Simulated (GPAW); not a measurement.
# Geometry or basis: what sets the conductance of a Au chain with a B atom bridging one bond

Aim: the conductance of a Au chain with a B atom bridging one bond after relaxation, and whether geometry, basis or functional moves it most.

Method: GPAW LCAO, PAW setups; relaxation of the junction within the symmetry of its start, lead ends held, in the first sound run; inputs show where later runs differ, in GPAW 26.7.0.

## Step 1: Starting point

The cell holds 13 atoms: 12 Au and 1 B. Cell: a = 9.000 Å, b = 9.000 Å, c = 31.400 Å, α = 90.0°, β = 90.0°, γ = 90.0°. Regions: left lead, 6 atoms (6 Au); channel, 1 atom (1 B); right lead, 6 atoms (6 Au). Vacuum lies along a and b. The structure is stacked along c, and the current runs across the ab planes.

## Step 2: Relaxing the atoms

Transmission follows bond lengths closely, so the atoms between the held lead ends are relaxed first, within whatever symmetry the start has.

run.py

```python
import json
from ase import Atoms
from ase.constraints import FixAtoms
from ase.optimize import BFGS
from gpaw import GPAW, FermiDirac

device = Atoms(
    ['Au', 'Au', 'Au', 'Au', 'Au', 'Au', 'B', 'Au', 'Au', 'Au', 'Au', 'Au', 'Au'],
    positions=[
        [4.50000, 4.50000, 1.30000],
        [4.50000, 4.50000, 3.90000],
        [4.50000, 4.50000, 6.50000],
        [4.50000, 4.50000, 9.10000],
        [4.50000, 4.50000, 11.70000],
        [4.50000, 4.50000, 14.30000],
        [5.97000, 4.50000, 15.70000],
        [4.50000, 4.50000, 17.10000],
        [4.50000, 4.50000, 19.70000],
        [4.50000, 4.50000, 22.30000],
        [4.50000, 4.50000, 24.90000],
        [4.50000, 4.50000, 27.50000],
        [4.50000, 4.50000, 30.10000]],
    cell=[[9.0, 0.0, 0.0], [0.0, 9.0, 0.0], [0.0, 0.0, 31.4]],
    pbc=True)

device.set_constraint(FixAtoms([0, 1, 2, 3, 4, 8, 9, 10, 11, 12]))
device.calc = GPAW(mode='lcao', basis='dzp', xc='PBE', h=0.18,
                   kpts={'size': (1, 1, 3), 'gamma': True},
                   symmetry={'tolerance': 1e-3, 'extra_ids': [1, 1, 1, 1, 1, 0, 0, 0, 1, 1, 1, 1, 1]},
                   occupations=FermiDirac(0.1), maxiter=250,
                   mixer=dict(beta=0.1, nmaxold=8, weight=100.0),
                   convergence=dict(density=0.0001), txt='relax.txt')
path = []
opt = BFGS(device, maxstep=0.15)
opt.attach(lambda: path.append((device.get_potential_energy(), device.positions.tolist(), device.get_forces().tolist())))
relaxed = bool(opt.run(fmax=0.05, steps=50))
json.dump(dict(relaxed=relaxed, path=path, positions=device.positions.tolist(), moments=device.get_magnetic_moments().tolist(),
               forces=device.get_forces(apply_constraint=False).tolist()), open('result.json', 'w'))
```

Launch:

```console
OMP_NUM_THREADS=1 OPENBLAS_NUM_THREADS=1 python run.py
```

What it wrote:

```text
Step          Energy          fmax
BFGS:    0      -18.011477        0.057148
BFGS:    1      -18.011582        0.093113
BFGS:    2      -17.980450        0.863477
BFGS:    3      -18.011837        0.025565
```

Run time: 92 s. Hardware: 1 thread of Arm Neoverse V2, shared host; peak memory 1.4 GiB.

No atom moved by 0.005 Å in the relaxation.

The relaxation lowered the energy of the cell by 5.1e-4 eV (energies extrapolated to zero smearing; the optimiser's log prints free energies). The largest force left on a free atom is 0.026 eV/Å.

## Step 3: GPAW, dzp

Localised orbitals split the wire into layers that couple to their neighbours alone, which is what the Green's function method needs; double zeta with polarisation is the usual level for numbers.

This step: GPAW LCAO, PAW setups; Landauer transmission from Green's functions with principal layers (ASE), zero bias (GPAW 26.7.0).

run.py

```python
import json
import numpy as np
from ase import Atoms
from ase.transport.calculators import TransportCalculator
from gpaw import GPAW, FermiDirac
from gpaw.lcao.tools import get_lcao_hamiltonian
from scipy.linalg import eigh

# The junction with lead layers at both ends, along the third cell vector
device = Atoms(
    ['Au', 'Au', 'Au', 'Au', 'Au', 'Au', 'B', 'Au', 'Au', 'Au', 'Au', 'Au', 'Au'],
    positions=[
        [4.50000, 4.50000, 1.30000],
        [4.50000, 4.50000, 3.90000],
        [4.50000, 4.50000, 6.50000],
        [4.50000, 4.50000, 9.10000],
        [4.50000, 4.50000, 11.70000],
        [4.49887, 4.50000, 14.29703],
        [5.96551, 4.50000, 15.70000],
        [4.49887, 4.50000, 17.10297],
        [4.50000, 4.50000, 19.70000],
        [4.50000, 4.50000, 22.30000],
        [4.50000, 4.50000, 24.90000],
        [4.50000, 4.50000, 27.50000],
        [4.50000, 4.50000, 30.10000]],
    cell=[[9.0, 0.0, 0.0], [0.0, 9.0, 0.0], [0.0, 0.0, 31.4]],
    pbc=True)

# One principal layer of the lead: the first 3 atoms of the device
lead = Atoms(
    ['Au', 'Au', 'Au'],
    positions=[
        [4.50000, 4.50000, 1.30000],
        [4.50000, 4.50000, 3.90000],
        [4.50000, 4.50000, 6.50000]],
    cell=[[9.0, 0.0, 0.0], [0.0, 9.0, 0.0], [0.0, 0.0, 7.8]],
    pbc=True)

settings = dict(mode='lcao', basis='dzp', xc='PBE', h=0.2,
                occupations=FermiDirac(0.1), maxiter=250,
                mixer=dict(beta=0.1, nmaxold=8, weight=100.0),
                convergence=dict(density=0.0001))
energies = np.arange(-2, 2 + 1e-9, 0.025)
eta = 0.0001
n1, n2 = 1, 1
# k and -k transmit alike, so half of the mesh across the current serves
mesh = [(i, j) for i in range(n1) for j in range(n2) if (i, j) <= (-i % n1, -j % n2)]
weights = np.array([1 if (i, j) == (-i % n1, -j % n2) else 2 for i, j in mesh]) / (n1 * n2)

# [... helper functions left out ...]
fermi_lead = ground_state(lead, (1, 1, 15), 'lead.txt')
fermi_device = ground_state(device, (1, 1, 3), 'device.txt')
# [... loop over the mesh left out, but for ...]
        # Shift the lead onto the potential of the device's first layer
        shift = ((H[:, 0, 0] - H0[:, 0, 0]) / S0[0, 0]).real.mean()
# [...]
kT = 8.617333e-5 * 300
bias = [0.1, 0.2, 0.5, 1.0, 1.5, 2.0]
# [... integrals and printing left out ...]
```

What it wrote:

```text
basis functions: device 193, principal layer 45
Fermi level: lead -4.6464 eV, device -4.4150 eV; lead shifted by -0.0111 eV
largest coupling past the next layer 2.46e-07 eV, largest misfit of the first layer 0.035 eV
  E-E_F (eV)   T (one spin)  [channel counts left out]
    -2.000    9.3898e-01
    -1.975    9.6851e-01
    -1.950    9.9447e-01
    -1.925    1.0170e+00
    -1.900    1.0362e+00
    -1.875    1.0522e+00
    -1.850    1.0654e+00
    -1.825    1.0758e+00
    -1.800    1.0837e+00
    -1.775    1.0895e+00
    -1.750    1.0933e+00
    -1.725    1.0955e+00
    -1.700    1.0963e+00
    -1.675    1.0961e+00
    -1.650    1.0952e+00
    -1.625    1.0937e+00
[...]
1.825    9.4387e-01
     1.850    9.4086e-01
     1.875    9.3754e-01
     1.900    9.3388e-01
     1.925    9.2986e-01
     1.950    9.2544e-01
     1.975    9.2057e-01
     2.000    9.1523e-01
conductance at 300 K: 0.3373 G0 a cell; thermopower -52.17 uV/K
current from the zero-bias T(E) at 0.1 V: 2.6237 uA
current from the zero-bias T(E) at 0.2 V: 5.4319 uA
current from the zero-bias T(E) at 0.5 V: 18.433 uA
current from the zero-bias T(E) at 1.0 V: 50.067 uA
current from the zero-bias T(E) at 1.5 V: 86.991 uA
current from the zero-bias T(E) at 2.0 V: 127.18 uA
```

Wall time 42 s (1 thread); peak memory 1 GiB.

Numbers from this step:

- conductance: 0.3373 G₀
- largest coupling past the next principal layer: 2.46e-7 eV
- largest misfit of the first principal layer: 0.03534 eV
- shift that aligns the lead: -0.01115 eV
- basis functions of the junction: 193
- basis functions of a principal layer: 45
- transmission at the Fermi level (one spin): 0.3417

One spin. Transmission, zone mean against energy, zero at the Fermi level:

energy (eV), transmission, zone mean and a bar:
```
   -2.000       0.94 ########################
   -1.900       1.04 ###########################
   -1.800       1.08 ############################
   -1.700       1.10 #############################
   -1.600       1.09 #############################
   -1.500       1.09 ############################
   -1.400       1.09 #############################
   -1.300       1.11 #############################
   -1.200       1.13 ##############################
   -1.100       1.12 #############################
   -1.000       1.14 ##############################
   -0.950       1.14 ##############################
   -0.900       1.14 ##############################
   -0.800       1.12 #############################
   -0.700       1.06 ############################
   -0.600       0.97 #########################
   -0.500       0.89 #######################
   -0.400       0.83 #####################
   -0.300       0.78 ####################
   -0.200       0.53 #############
   -0.100       0.04 
    0.000       0.34 ########
    0.100       0.58 ###############
    0.200       0.72 ##################
    0.300       0.80 #####################
    0.400       0.86 ######################
    0.500       0.89 #######################
    0.600       0.91 ########################
    0.700       0.93 ########################
    0.800       0.93 ########################
    0.900       0.95 #########################
    1.000       0.96 #########################
    1.100       0.96 #########################
    1.200       0.96 #########################
    1.300       0.97 #########################
    1.350       0.97 #########################
    1.400       0.97 #########################
    1.500       0.96 #########################
    1.600       0.96 #########################
    1.700       0.96 #########################
    1.800       0.95 #########################
    1.900       0.93 ########################
    2.000       0.92 ########################
```

Not self-consistent under bias; the bias window is split evenly. Current through one cell, from the zero-bias transmission against bias:

```
bias (V)  current through one cell, from the zero-bias transmission (μA)
   0.100                                                            2.62
   0.200                                                            5.43
   0.500                                                            18.4
   1.000                                                            50.1
   1.500                                                            87.0
   2.000                                                             127
```

Transmission of the three most open eigenchannels against energy, zero at the Fermi level:

```
energy (eV)  channel 1  channel 2  channel 3
     -2.000      0.637      0.154      0.148
     -1.900      0.732      0.162      0.142
     -1.800      0.794      0.160      0.130
     -1.700      0.836      0.147      0.113
     -1.600      0.870      0.126     0.0957
     -1.500      0.901      0.105     0.0808
     -1.400      0.934     0.0858     0.0699
     -1.300      0.969     0.0718     0.0642
     -1.200      0.998     0.0653     0.0617
     -1.100      0.975     0.0878     0.0521
     -1.000      0.983     0.0963     0.0472
     -0.900      0.994     0.0865     0.0431
     -0.800      0.994     0.0762     0.0391
     -0.700      0.945     0.0704     0.0352
     -0.600      0.861     0.0704     0.0307
     -0.500      0.778     0.0791     0.0260
     -0.400      0.705      0.101     0.0217
     -0.300      0.608      0.150     0.0183
     -0.200      0.358      0.161     0.0158
     -0.100     0.0417     4.5e-7     3.9e-9
      0.000      0.342    8.0e-12          0
      0.100      0.581          0          0
      0.200      0.721          0          0
      0.300      0.804          0          0
      0.400      0.856          0          0
      0.500      0.890          0          0
      0.600      0.913          0          0
      0.700      0.929          0          0
      0.800      0.931          0          0
      0.900      0.952          0          0
      1.000      0.957          0          0
      1.100      0.961          0          0
      1.200      0.964          0          0
      1.300      0.965          0          0
      1.400      0.965          0          0
      1.500      0.964          0          0
      1.600      0.961          0          0
      1.700      0.955          0          0
      1.800      0.947          0          0
      1.900      0.934          0          0
      2.000      0.915          0          0
```

At -0.1 eV T drops to or jumps from 0.0417 where the lead's channel count changes: a band edge of the lead lies in the thermal window, and enters the average. Couplings past the next layer reach 2.5e-7 eV, small enough to drop; the matrix elements of the cell's first layer differ from the bulk lead's by up to 0.035 eV. That layer keeps its own values in the calculation, and only beyond it is the lead taken as perfect. The Fermi levels of lead and junction count from different zeros of potential, one for each periodic cell; with both set to zero, the small remaining shift is what aligns them. Without spin-orbit coupling, which is large for these atoms, channel counts and T are those of the scalar-relativistic bands. By hand: G = 0.3373 × 77.48 μS = 26.1 μS, a resistance of 38.3 kΩ; at 0.1 V a linear junction would pass 2.61 μA, and the integral over the bias window gives 2.62 μA.

## Step 4: GPAW, szp: basis = "szp(dzp)"

The second zeta is dropped, the polarisation orbitals stay.

Edit run.py of step 3 so:

```diff
@@ -38,3 +38,3 @@
 
-settings = dict(mode='lcao', basis='dzp', xc='PBE', h=0.2,
+settings = dict(mode='lcao', basis='szp(dzp)', xc='PBE', h=0.2,
                 occupations=FermiDirac(0.1), maxiter=250,
```

What it wrote:

```text
basis functions: device 117, principal layer 27
Fermi level: lead -4.4852 eV, device -4.2728 eV; lead shifted by -0.0153 eV
largest coupling past the next layer 2.47e-07 eV, largest misfit of the first layer 0.039 eV
  E-E_F (eV)   T (one spin)  [channel counts left out]
    -2.000    9.0845e-01
    -1.975    9.3137e-01
    -1.950    9.5243e-01
    -1.925    9.7167e-01
    -1.900    9.8913e-01
    -1.875    1.0049e+00
    -1.850    1.0189e+00
    -1.825    1.0313e+00
    -1.800    1.0421e+00
    -1.775    1.0514e+00
    -1.750    1.0593e+00
    -1.725    1.0659e+00
    -1.700    1.0714e+00
    -1.675    1.0758e+00
    -1.650    1.0794e+00
    -1.625    1.0822e+00
[...]
1.825    8.5957e-01
     1.850    8.5445e-01
     1.875    8.4899e-01
     1.900    8.4317e-01
     1.925    8.3697e-01
     1.950    8.3036e-01
     1.975    8.2334e-01
     2.000    8.1588e-01
conductance at 300 K: 0.32531 G0 a cell; thermopower -37.2 uV/K
current from the zero-bias T(E) at 0.1 V: 2.5766 uA
current from the zero-bias T(E) at 0.2 V: 5.6316 uA
current from the zero-bias T(E) at 0.5 V: 19.91 uA
current from the zero-bias T(E) at 1.0 V: 53.022 uA
current from the zero-bias T(E) at 1.5 V: 89.614 uA
current from the zero-bias T(E) at 2.0 V: 128.66 uA
```

It took 32 s on 1 thread; peak memory 1 GiB.

Numbers from this step:

| Item | Value |
| --- | --- |
| conductance | 0.3253 G₀ |
| largest coupling past the next principal layer | 2.47e-7 eV |
| largest misfit of the first principal layer | 0.03858 eV |
| shift that aligns the lead | -0.01532 eV |
| basis functions of the junction | 117 |
| basis functions of a principal layer | 27 |
| transmission at the Fermi level (one spin) | 0.3194 |

One spin. Transmission, zone mean against energy, zero at the Fermi level:

```
energy (eV)  transmission, zone mean
     -2.000                    0.908
     -1.900                    0.989
     -1.800                     1.04
     -1.700                     1.07
     -1.600                     1.08
     -1.500                     1.09
     -1.400                     1.09
     -1.300                     1.10
     -1.200                     1.10
     -1.100                     1.10
     -1.000                     1.11
     -0.925                     1.13
     -0.900                     1.12
     -0.800                     1.12
     -0.700                     1.07
     -0.600                     1.00
     -0.500                    0.962
     -0.400                    0.946
     -0.300                    0.965
     -0.200                    0.660
     -0.100                    0.410
      0.000                    0.319
      0.100                    0.533
      0.200                    0.667
      0.300                    0.750
      0.400                    0.803
      0.500                    0.839
      0.600                    0.864
      0.700                    0.881
      0.800                    0.894
      0.900                    0.902
      1.000                    0.908
      1.100                    0.911
      1.200                    0.912
      1.300                    0.911
      1.400                    0.907
      1.500                    0.901
      1.600                    0.893
      1.700                    0.881
      1.800                    0.864
      1.900                    0.843
      2.000                    0.816
```

Not self-consistent under bias; the bias window is split evenly. Current through one cell, from the zero-bias transmission against bias:

```
bias (V)  current through one cell, from the zero-bias transmission (μA)
   0.100                                                            2.58
   0.200                                                            5.63
   0.500                                                            19.9
   1.000                                                            53.0
   1.500                                                            89.6
   2.000                                                             129
```

Transmission of the three most open eigenchannels against energy, zero at the Fermi level:

```
energy (eV)  channel 1  channel 2  channel 3
     -2.000      0.776     0.0683     0.0645
     -1.900      0.841     0.0741     0.0737
     -1.800      0.887     0.0801     0.0753
     -1.700      0.919     0.0801     0.0723
     -1.600      0.944     0.0744     0.0661
     -1.500      0.965     0.0657     0.0593
     -1.400      0.983     0.0567     0.0537
     -1.300      0.996     0.0509     0.0491
     -1.200      0.997     0.0556     0.0437
     -1.100      0.990     0.0672     0.0401
     -1.000      0.978     0.0816     0.0397
     -0.900      0.988     0.0858     0.0359
     -0.800      0.993     0.0849     0.0363
     -0.700      0.942     0.0806     0.0360
     -0.600      0.871     0.0879     0.0360
     -0.500      0.811      0.109     0.0349
     -0.400      0.753      0.154     0.0329
     -0.300      0.672      0.256     0.0310
     -0.200      0.413      0.217     0.0306
     -0.100      0.230      0.165     0.0146
      0.000      0.319    3.2e-11    6.3e-12
      0.100      0.533          0          0
      0.200      0.667          0          0
      0.300      0.750          0          0
      0.400      0.803          0          0
      0.500      0.839          0          0
      0.600      0.864          0          0
      0.700      0.881          0          0
      0.800      0.894          0          0
      0.900      0.902          0          0
      1.000      0.908          0          0
      1.100      0.911          0          0
      1.200      0.912          0          0
      1.300      0.911          0          0
      1.400      0.907          0          0
      1.500      0.901          0          0
      1.600      0.893          0          0
      1.700      0.881          0          0
      1.800      0.864          0          0
      1.900      0.843          0          0
      2.000      0.816          0          0
```

The conductance, 0.325 G₀, lies 3.6 % below that of the dzp run.

(Part 1 of 3 ends here.)

[Logs are printed without paths, hosts, clocks, repeated set-up lines and the standing remarks that a program may print on its own settings, such as how far it seeks lower states.]

[Hosts, paths, dates, database ids (printed as entryN), source tags and the programs' standing remarks are cut or masked in the printed files.]
